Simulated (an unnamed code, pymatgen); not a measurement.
## TlAsPb₃: calculated diffraction lines

Space group Pm-3m (no. 221), a = 5.6264 Å.

```csv
site,atom,x,y,z
3c,Pb,0,1/2,1/2
1a,Tl,0,0,0
1b,As,1/2,1/2,1/2
```

A made-up structure: cell and coordinates come from a r2SCAN relaxation of a made-up starting structure.

Give the powder pattern for neutrons of λ = 1.494 Å, 2θ from 10° to 90° (all lines; no thermal factor).

```
2θ (°)   d (Å)      I       hkl
15.259  5.6264   10.2       100
21.644  3.9785    7.0       110
26.589  3.2484   82.5       111
30.797  2.8132   96.1       200
34.540  2.5162    8.5       210
37.957  2.2970    4.9       211
44.113  1.9892  100.0       220
46.944  1.8755    6.1  221, 300
49.650  1.7792    3.0       310
52.251  1.6964   73.1       311
54.764  1.6242   46.4       222
57.201  1.5605    3.6       320
59.573  1.5037    4.6       321
64.155  1.4066   27.3       400
66.379  1.3646    5.7  322, 410
68.566  1.3262    2.8  411, 330
70.721  1.2908   46.6       331
72.847  1.2581   92.1       420
74.950  1.2278    4.9       421
77.032  1.1996    1.6       332
81.147  1.1485   81.3       422
83.186  1.1253    2.7  430, 500
85.216  1.1034    4.3  431, 510
87.241  1.0828   49.3  511, 333
```

The strongest lines are 220 at 44.11°, 200 at 30.80° and 420 at 72.85°. These are simulated lines (pymatgen; kinematic powder neutron diffraction, constant wavelength, bound coherent scattering lengths of natural elements, Lorentz factor 1/(sin² θ cos θ), nuclear scattering alone).

Intensity goes as |F|² × multiplicity × Lorentz factor, with F = Σ b exp(−B s²) × Σ exp 2πi(hx + ky + lz) over the elements, s = sin θ/λ (b in fm):

| hkl | s (Å⁻¹) | Pb: b·T × phase sum | Tl: b·T × phase sum | As: b·T × phase sum | abs F | m | L | I |
| --- | --- | --- | --- | --- | --- | --- | --- | --- |
| 220 | 0.251 | 9.40 × (3.00) | 8.78 × (1.00) | 6.58 × (1.00) | 43.6 | 12 | 7.7 | 100.0 |
| 321 | 0.333 | 9.40 × (-1.00) | 8.78 × (1.00) | 6.58 × (1.00) | 6.0 | 48 | 4.7 | 4.6 |
| 210 | 0.199 | 9.40 × (-1.00) | 8.78 × (1.00) | 6.58 × (-1.00) | 7.2 | 24 | 11.9 | 8.5 |

For 220, |F| is 100 % of what all atoms in phase would give; for 321 it is 14 %.

Measured cost of the runs behind these results (TlAsPb3), all on 4 threads of Arm Neoverse V2, shared host:

| program | run | level | atoms | k-mesh | cutoff | wall time |
| --- | --- | --- | --- | --- | --- | --- |
| pymatgen | neutron powder pattern | – | – | – | – | 1.2 s |
| unnamed code | cell relaxation | r2SCAN | 5 | 6×6×6 | 500 eV | 27 s |

[Logs are printed without paths, hosts, clocks, repeated set-up lines and the standing remarks that a program may print on its own settings, such as how far it seeks lower states.]

[A formula made up here can match a known compound.]
